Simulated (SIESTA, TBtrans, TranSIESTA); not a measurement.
# 9 atomic layers of GaAs(001), As-terminated, between Al(100) leads (relaxed at zero bias, lead layers held): electron transport, part 3 of 3

How does 9 atomic layers of GaAs(001), As-terminated, between Al(100) leads (relaxed at zero bias, lead layers held) carry current as the voltage rises? The current runs along the third cell vector; the first and last atoms are layers of the leads.

SIESTA 5.4.2, TranSIESTA 5.4.2 and TBtrans 5.4.2; PBE, numerical atomic orbitals (DZP), PseudoDojo norm-conserving files converted to PSML; Green functions with half-infinite leads (the session's first sound run).

So far, transmission at the Fermi level: step 5 (T(E) at 0 V) 0.0849. Also open channels of the lead: step 5 3.17.

## 6. The open system under bias

This step: PBE, numerical atomic orbitals (DZP), PseudoDojo norm-conserving files converted to PSML; open system by non-equilibrium Green functions (TranSIESTA 5.4.2).

The lower lead's level is set to +0.1 eV and the upper one's to -0.1 eV. The run starts from the density of the voltage before, since a large jump in bias often fails to converge.

DEV.fdf reads:

```
SystemLabel DEV
NumberOfAtoms 35
NumberOfSpecies 3
%block ChemicalSpeciesLabel
  1 13 Al
  2 33 As
  3 31 Ga
%endblock ChemicalSpeciesLabel
LatticeConstant 1.0 Ang
%block LatticeVectors
  4.040000 0.000000 0.000000
  0.000000 4.040000 0.000000
  0.000000 0.000000 38.683338
%endblock LatticeVectors
AtomicCoordinatesFormat Ang
%block AtomicCoordinatesAndAtomicSpecies
  0.000000 0.000000 1.010000 1
  2.020000 2.020000 1.010000 1
  2.020000 0.000000 3.030000 1
  0.000000 2.020000 3.030000 1
  0.000000 0.000000 5.050000 1
  2.020000 2.020000 5.050000 1
  2.020000 0.000000 7.070000 1
  0.000000 2.020000 7.070000 1
  0.000000 0.000000 8.946402 1
  2.020000 2.020000 9.049712 1
  2.020000 0.000000 10.799755 1
  0.000000 2.020000 11.006498 1
  -0.000000 0.000000 12.702723 2
  2.020000 -0.000000 14.206275 3
  2.020000 2.020000 15.584545 2
  -0.000000 2.020000 16.967497 3
  -0.000000 0.000000 18.331600 2
  2.020000 0.000000 19.696124 3
  2.020000 2.020000 21.079318 2
  -0.000000 2.020000 22.459281 3
  0.000000 0.000000 23.966198 2
  2.020000 -0.000000 25.665086 1
  -0.000000 2.020000 25.875072 1
  0.000000 0.000000 27.743632 1
  2.020000 2.020000 27.633921 1
  2.020000 0.000000 29.656561 1
  -0.000000 2.020000 29.650730 1
  0.000000 0.000000 31.613338 1
  2.020000 2.020000 31.613338 1
  2.020000 0.000000 33.633338 1
  0.000000 2.020000 33.633338 1
  0.000000 0.000000 35.653338 1
  2.020000 2.020000 35.653338 1
  2.020000 0.000000 37.673338 1
  0.000000 2.020000 37.673338 1
%endblock AtomicCoordinatesAndAtomicSpecies
XC.Functional GGA
XC.Authors PBE
PAO.BasisSize DZP
PAO.EnergyShift 0.01 Ry
PAO.SplitNorm 0.15
Mesh.Cutoff 250 Ry
ElectronicTemperature 300 K
Spin non-polarized
MaxSCFIterations 120
SCF.MustConverge true
SCF.DM.Tolerance 0.002
SCF.H.Tolerance 0.03 eV
TS.SCF.DM.Tolerance 0.0001
TS.SCF.H.Tolerance 3.675e-04 Ry
SCF.Mixer.Method Pulay
SCF.Mixer.Weight 0.05
SCF.Mixer.History 4
WriteMullikenPop 1
%block kgrid.MonkhorstPack
  6 0 0 0.0
  0 6 0 0.0
  0 0 2 0.0
%endblock kgrid.MonkhorstPack
%block TS.Elecs
  Left
  Right
%endblock TS.Elecs
%block TS.Elec.Left
  HS ELEC.TSHS
  DM-init bulk
  chemical-potential Left
  semi-inf-direction -A3
  electrode-position 1
  bulk true
  Eta 0.0001 eV
  Out-of-core true
  tbt.Out-of-core false
%endblock TS.Elec.Left
%block TS.Elec.Right
  HS ELEC.TSHS
  DM-init bulk
  chemical-potential Right
  semi-inf-direction +A3
  electrode-position end -1
  bulk true
  Eta 0.0001 eV
  Out-of-core true
  tbt.Out-of-core false
%endblock TS.Elec.Right
%block TS.ChemPots
  Left
  Right
%endblock TS.ChemPots
%block TS.ChemPot.Left
  mu V/2
  contour.eq
    begin
      C-Left
      T-Left
    end
%endblock TS.ChemPot.Left
%block TS.Contour.C-Left
  part circle
  from -60.0 eV + V/2 to -10 kT + V/2
  points 40
  method g-legendre
%endblock TS.Contour.C-Left
%block TS.Contour.T-Left
  part tail
  from prev to inf
  points 10
  method g-fermi
%endblock TS.Contour.T-Left
%block TS.ChemPot.Right
  mu -V/2
  contour.eq
    begin
      C-Right
      T-Right
    end
%endblock TS.ChemPot.Right
%block TS.Contour.C-Right
  part circle
  from -60.0 eV - V/2 to -10 kT - V/2
  points 40
  method g-legendre
%endblock TS.Contour.C-Right
%block TS.Contour.T-Right
  part tail
  from prev to inf
  points 10
  method g-fermi
%endblock TS.Contour.T-Right
TS.Elecs.Neglect.Principal true
TS.Contours.Eq.Pole 2.5 eV
%block TS.Contours.nEq
  neq
%endblock TS.Contours.nEq
%block TS.Contour.nEq.neq
  part line
  from -|V|/2 - 5 kT to |V|/2 + 5 kT
  delta 0.02 eV
  method mid-rule
%endblock TS.Contour.nEq.neq
Diag.ParallelOverK true
SaveElectrostaticPotential true
DM.UseSaveDM true
SolutionMethod transiesta
TS.Voltage 0.2 eV
TS.SCF.dQ.Converge false
TS.Contours.nEq.Eta 0.005 eV
```

Command:

```
$ OMP_NUM_THREADS=1 mpirun -n 4 siesta DEV.fdf > main.scf0.2.out
```

What it wrote:

```text
[set-up: chosen lines alone; mixer, timer, moment and ruler lines and repeats of a warning are left out throughout]
                           *  WELCOME TO SIESTA  *
reinit: Reading from file DEV.fdf
reinit: System Label: DEV
Semicore shell(s) with 10 electrons included in the valence for As
Semicore shell(s) with 10 electrons included in the valence for Ga
# WARNING: This information might be incomplete!
siesta: System type = bulk
initatomlists: Number of atoms, orbitals, and projectors:     35   500   630
redata: Spin configuration                          = none
redata: Mesh Cutoff                                 =   250.0000 Ry
redata: Max. number of SCF Iter                     =      120
Total number of electrons:   205.000000
siesta: k-grid: Number of k-points = 46
Electrode: Left has very few k-points in the semi-infinite direction, at least 20 is recommended.
ts: Voltage                                         =    0.2000 Volts
ts: Electronic temperature                          =  300.000000 K
ts: Solution method                                 =    BTD
ts:           >> Electrodes <<
ts: >> Left
ts:   Semi-infinite direction for electrode         = negative wrt. E3
ts:   Chemical shift                                =    0.100000 eV
ts:   Electronic temperature                        =  300.000000 K
ts:   Bulk H, S in electrode region                 =    T
ts: >> Right
ts:   Semi-infinite direction for electrode         = positive wrt. E3
ts:   Chemical shift                                =   -0.100000 eV
ts:   Electronic temperature                        =  300.000000 K
ts:   Bulk H, S in electrode region                 =    T
ts:            >> Residual contour <<
ts:    Number of poles                              =   16
ts:    Number of poles                              =   16
ts:          >> Equilibrium contour <<
ts:         >> non-Equilibrium contour <<
 Left principal cell is perfect!
 Right principal cell is perfect!
Attempting to read DM, EDM from TSDE file... Succeeded...
                     *  WELCOME TO TRANSIESTA  *
InitMesh: MESH = 40 x 40 x 384 = 614400
InitMesh: Mesh cutoff (required, used) =   250.000   270.931 Ry
[...]
transiesta: Charge distribution, target =    205.00000
Total charge                  [Q]  :    204.98554
Device                        [D]  :    155.06307
Left                          [E1] :    21.60762
Left                 / device [C1] :     2.06402
Right                         [E2] :    21.60762
Right                / device [C2] :     2.25083
Other                         [O]  :      2.39238
Excess charge                [dQ]  : -1.44599E-02
ts-q:         D        E1        C1        E2        C2         dQ
ts-q:   155.204    21.608     2.446    21.608     0.761 -0.981E+00
[...]
iscf     Eharris(eV)        E_KS(eV)     FreeEng(eV)     dDmax    Ef(eV) dHmax(eV)
ts-scf:    1   -24686.316846   -24825.658075   -24825.658075  0.356885 -4.890253 58.094625
ts-q:   276.493    21.608  -228.460    21.608     2.776 -0.109E+03
ts-scf:    2   638847.205497   196426.841902   196426.841902491.905007 -4.890253**********
[... further lines left out ...]
ts-scf:  118   -22116.579100   -23835.653083   -23835.653083 29.485321 -4.890253198.938641
ts-q:   172.778    21.608     2.034    21.608   -13.620  0.180E+01
ts-scf:  119   -24674.568539   -24744.898293   -24744.898293 27.918267 -4.890253 35.656618
ts-q:   712.217    21.608 -1081.074    21.608   -15.706 -0.544E+03
ts-scf:  120 13335960.781215  4512484.367760  4512484.367760535.821088 -4.890253**********
SCF_NOT_CONV: SCF did not converge in maximum number of steps (required).
[...]
Stopping Program from Node:    2
```

Wall time 48 min (4 MPI ranks of Arm Neoverse V1, shared host); peak memory 1.4 GiB.

No converged result was reached; the numbers in the log don't describe the system.

Under bias the cycle did not settle; smaller steps in voltage or gentler mixing are the usual cure. The sweep ends here.

## 7. The open system under bias, case bias reversed, bias -0.2 V

The bias is reversed, starting again from a zero-bias density: -0.2 V.

Changes to DEV.fdf since step 6:

```diff
@@ -160,3 +160,3 @@
 SolutionMethod transiesta
-TS.Voltage 0.2 eV
+TS.Voltage -0.2 eV
 TS.SCF.dQ.Converge false
```

Command:

```
$ OMP_NUM_THREADS=1 mpirun -n 4 siesta DEV.fdf > reverse.scf-0.2.out
```

What it wrote:

```text
[...]
initatomlists: Number of atoms, orbitals, and projectors:     35   500   630
siesta: k-grid: Number of k-points = 46
ts: Voltage                                         =   -0.2000 Volts
Attempting to read DM, EDM from TSDE file... Succeeded...
InitMesh: MESH = 40 x 40 x 384 = 614400
[...]
iscf     Eharris(eV)        E_KS(eV)     FreeEng(eV)     dDmax    Ef(eV) dHmax(eV)
[...]
ts-scf:   52   -24901.040884   -24901.034201   -24901.034201  0.000383 -4.890253  0.002627
ts-q:   155.064    21.608     2.065    21.608     2.249 -0.140E-01
[...]
ts-scf:   54   -24901.033248   -24901.036218   -24901.036218  0.000151 -4.890253  0.002695
ts-q:   155.064    21.608     2.065    21.608     2.249 -0.143E-01
ts-scf:   55   -24901.035736   -24901.035985   -24901.035985  0.000087 -4.890253  0.001363
[...]
SCF Convergence by DM+H criterion
max |DM_out - DM_in|         :     0.0000871529
max |H_out - H_in|      (eV) :     0.0013630615
     Q(TS) - Q(dev)          :    -0.0143025748
SCF cycle converged after 55 iterations
Total charge                  [Q]  :    204.98570
Excess charge                [dQ]  : -1.43026E-02
siesta:         Total =  -24385.800913
siesta:         Fermi =      -4.890253
Job completed
```

Elapsed: 23 min, on 4 MPI ranks; peak memory 1.4 GiB.

Electrostatic, planar mean. Table of potential energy less that at 0 V, bias -0.2 V by z:

z (Å), potential energy less that at 0 V, bias -0.2 V (eV) and a bar from the least value:
```
        0     -0.100 
        1     -0.100 
        2     -0.100 
        3     -0.100 
        4     -0.100 
        5     -0.100 
        6     -0.100 
        7     -0.100 
        8     -0.099 
        9     -0.099 
       10     -0.097 #
       11     -0.099 
       12     -0.097 
       13     -0.094 #
       14     -0.080 ###
       15     -0.061 ######
       16     -0.048 ########
       17     -0.030 ###########
       18     -0.009 ##############
       19      0.011 #################
       20      0.035 ####################
       21      0.053 #######################
       22      0.067 #########################
       23      0.088 ############################
       24      0.092 #############################
       25      0.095 #############################
       26      0.100 ##############################
       27      0.100 ##############################
       28      0.096 #############################
       29      0.098 #############################
       30      0.100 ##############################
       31      0.101 ##############################
       32      0.101 ##############################
       33      0.101 ##############################
       34      0.101 ##############################
       35      0.101 ##############################
       36      0.101 ##############################
       37      0.101 ##############################
       38      0.101 ##############################
```

The open region is not held to a fixed charge; it ends 0.014 electron under neutrality, which is small. Between means over 1.5 Å inside either lead (below z = 11.0 and above 27.6 Å) the potential energy changes by 97.2 % of the bias.

## 8. Transmission and current under bias, case bias reversed, bias -0.2 V

This step: PBE, numerical atomic orbitals (DZP), PseudoDojo norm-conserving files converted to PSML; open system by non-equilibrium Green functions (TBtrans 5.4.2).

The transmission is formed anew from the Hamiltonian under bias, and the current is its integral weighted by the difference of the leads' Fermi functions.

TBT.fdf reads:

```
TS.Voltage -0.2 eV
%block TBT.k
  12 0 0 0.0
  0 12 0 0.0
  0 0 1 0.0
%endblock TBT.k
%block TBT.Contour.line
  from -1.02 eV to 1.02 eV
  delta 0.04 eV
  method mid-rule
%endblock TBT.Contour.line
TBT.T.Bulk true
TBT.DOS.Gf true
TBT.T.Eig 0
TBT.Elecs.Eta 0.0001 eV
%include DEV.fdf
```

Command:

```
$ OMP_NUM_THREADS=1 mpirun -n 4 tbtrans TBT.fdf > reverse.tbt-0.2.out
```

What it wrote:

```text
[set-up: chosen lines alone; mixer, timer, moment and ruler lines and repeats of a warning are left out throughout]
                           *  WELCOME TO TBtrans  *
reinit: Reading from file TBT.fdf
reinit: System Label: DEV
tbt: Number of transport k-points = 74
tbt: Electronic temperature (reference)             =  300.0000 K
tbt: Voltage                                        =   -0.2000 Volts
tbt:           >> Electrodes <<
tbt: >> Left
tbt:   Chemical shift                               =   -0.100000 eV
tbt:   Electronic temperature                       =  300.000000 K
tbt:   Electrode self-energy imaginary Eta          =  0.1000E-03 eV
tbt: >> Right
tbt:   Chemical shift                               =    0.100000 eV
tbt:   Electronic temperature                       =  300.000000 K
tbt:   Electrode self-energy imaginary Eta          =  0.1000E-03 eV
ts:              >> TBtrans contour <<
 Left principal cell is perfect!
 Right principal cell is perfect!
Region (19): [A]-device
  [ 9 -- 27 ]
  [ 1 -- 8 ]
  [ 9 -- 14 ]
  [ 28 -- 35 ]
  [ 21 -- 27 ]
Region (3): [TRI] device region
tbt: [memory] sum of electrode and sparse: 24.571 MB
tbt: Estimated file size of DEV.TBT.nc: 7.250 MB
[...]
Currents (ensure entire Fermi function window):
Left -> Right, V [V] / I [A]: -.200000     V / -.702727E-06 A
Left -> Right, V [V] / P [W]: -.200000     V / -.717652E-07 W
```

The job ended after 2.3 min (4 MPI ranks; peak memory 0.27 GiB).

Numbers from this step:

| Item | Value |
| --- | --- |
| transmission at the Fermi level | 0.1002 |
| current | -1.41e-6 A, both spins |

One spin; bias -0.2 V. Transmission against energy, zero at the mean Fermi level:

energy (eV), transmission and a bar from the least value:
```
   -1.000      0.079 #####
   -0.920      0.065 ##
   -0.800      0.058 #
   -0.720      0.059 #
   -0.600      0.052 
   -0.520      0.055 #
   -0.440      0.053 
   -0.320      0.085 ######
   -0.240      0.081 #####
   -0.160      0.077 ####
   -0.040      0.083 #####
    0.000      0.100 ########
    0.040      0.102 #########
    0.160      0.091 #######
    0.240      0.097 ########
    0.320      0.102 #########
    0.440      0.133 ##############
    0.520      0.124 ############
    0.600      0.121 ############
    0.720      0.160 ###################
    0.800      0.170 ####################
    0.920      0.202 ##########################
    1.000      0.226 ##############################
```

The current is -1.41 μA for both spins, so I/V is 0.0907 G0. TBtrans prints one spin, half of that. By hand: Landauer's sum over the window from -0.1 to 0.1 eV: T at five even points is 0.0855, 0.0837, 0.100, 0.0971, 0.0860, Simpson's rule gives a mean of 0.0912, and I ≈ 77.48 µS × 0.0912 × -0.2 V = -1.41 μA, with sharp Fermi edges.

## 9. Self-consistent junction under bias

This step: PBE, numerical atomic orbitals (DZP), PseudoDojo norm-conserving files converted to PSML; open system by non-equilibrium Green functions (TranSIESTA 5.4.2).

The bias moves on to -0.4 V from the last converged density.

Changes to DEV.fdf since step 7:

```diff
@@ -160,3 +160,3 @@
 SolutionMethod transiesta
-TS.Voltage -0.2 eV
+TS.Voltage -0.4 eV
 TS.SCF.dQ.Converge false
```

Command:

```
$ OMP_NUM_THREADS=1 mpirun -n 4 siesta DEV.fdf > reverse.scf-0.4.out
```

What it wrote:

```text
[set-up: chosen lines alone; mixer, timer, moment and ruler lines and repeats of a warning are left out throughout]
                           *  WELCOME TO SIESTA  *
reinit: Reading from file DEV.fdf
reinit: System Label: DEV
Semicore shell(s) with 10 electrons included in the valence for As
Semicore shell(s) with 10 electrons included in the valence for Ga
# WARNING: This information might be incomplete!
siesta: System type = bulk
initatomlists: Number of atoms, orbitals, and projectors:     35   500   630
redata: Spin configuration                          = none
redata: Mesh Cutoff                                 =   250.0000 Ry
redata: Max. number of SCF Iter                     =      120
Total number of electrons:   205.000000
siesta: k-grid: Number of k-points = 46
Electrode: Left has very few k-points in the semi-infinite direction, at least 20 is recommended.
ts: Voltage                                         =   -0.4000 Volts
ts: Electronic temperature                          =  300.000000 K
ts: Solution method                                 =    BTD
ts:           >> Electrodes <<
ts: >> Left
ts:   Semi-infinite direction for electrode         = negative wrt. E3
ts:   Chemical shift                                =   -0.200000 eV
ts:   Electronic temperature                        =  300.000000 K
ts:   Bulk H, S in electrode region                 =    T
ts: >> Right
ts:   Semi-infinite direction for electrode         = positive wrt. E3
ts:   Chemical shift                                =    0.200000 eV
ts:   Electronic temperature                        =  300.000000 K
ts:   Bulk H, S in electrode region                 =    T
ts:            >> Residual contour <<
ts:    Number of poles                              =   16
ts:    Number of poles                              =   16
ts:          >> Equilibrium contour <<
ts:         >> non-Equilibrium contour <<
 Left principal cell is perfect!
 Right principal cell is perfect!
Attempting to read DM, EDM from TSDE file... Succeeded...
                     *  WELCOME TO TRANSIESTA  *
InitMesh: MESH = 40 x 40 x 384 = 614400
InitMesh: Mesh cutoff (required, used) =   250.000   270.931 Ry
[...]
transiesta: Charge distribution, target =    205.00000
Total charge                  [Q]  :    204.98572
Device                        [D]  :    155.06409
Left                          [E1] :    21.60762
Left                 / device [C1] :     2.06461
Right                         [E2] :    21.60762
Right                / device [C2] :     2.24940
Other                         [O]  :      2.39238
Excess charge                [dQ]  : -1.42833E-02
ts-q:         D        E1        C1        E2        C2         dQ
ts-q:   155.442    21.608     0.442    21.608     2.620 -0.887E+00
[...]
iscf     Eharris(eV)        E_KS(eV)     FreeEng(eV)     dDmax    Ef(eV) dHmax(eV)
ts-scf:    1   -24678.533144   -24822.880347   -24822.880347  0.452010 -4.890253 58.655491
ts-q:   237.625    21.608     2.855    21.608  -155.555 -0.745E+02
ts-scf:    2   318638.034597    88597.352879    88597.352879354.194487 -4.890253**********
[... further lines left out ...]
ts-scf:  118   277348.571319    86334.643252    86334.643252409.987897 -4.890253**********
ts-q:   251.645    21.608   -59.305    21.608   -84.101 -0.512E+02
ts-scf:  119   124414.856784     3233.734733     3233.734733285.532625 -4.890253**********
ts-q:   311.351    21.608   -85.217    21.608  -234.746 -0.168E+03
ts-scf:  120   279109.690471   110145.220470   110145.220470302.620387 -4.890253**********
SCF_NOT_CONV: SCF did not converge in maximum number of steps (required).
[...]
Stopping Program from Node:    2
```

Elapsed: 53 min, on 4 MPI ranks; peak memory 1.4 GiB.

No converged result was reached; the numbers in the log don't describe the system.

Under bias the cycle did not settle; smaller steps in voltage or gentler mixing are the usual cure. The sweep ends here.

## 10. Outcome

```yaml
conductance_first_run: 0.0862 G₀
largest_force_component_left_on_a_free_atom_in_the_relaxation_shown_at_its_settings: 0.0415 eV/Å
```

The zero-bias conductance is 0.0862 G0; for this first case no current-voltage curve was obtained, because fewer than two biased runs ended. The junction passes 2.7 % of what the lead's channels allow. In the case first run T(E) doesn't run one way near the Fermi level; it lies from 0.083 to 0.11 within 0.08 eV. The transverse mesh and the energy step were not refined, so the conductance is not shown to be converged. TranSIESTA warns that the electrodes have fewer than the 20 k-points along the current that it recommends. The barrier is strained to the lead's lattice, with one termination and registry; semilocal functionals give it too small a gap. Of the session's 15 records, 7 are not shown: repeated electrode runs and relaxations, cycles of the same form as earlier ones, some side tests of settings, or summaries that rest on unsound runs.

[Logs are printed without paths, hosts, clocks, repeated set-up lines and the standing remarks that a program may print on its own settings, such as how far it seeks lower states.]

[Hosts, paths, dates, database ids (printed as entryN), source tags and the programs' standing remarks are cut or masked in the printed files.]

[The hand estimate by Mott's formula is printed only where it lies within 25 % of the full integral.]
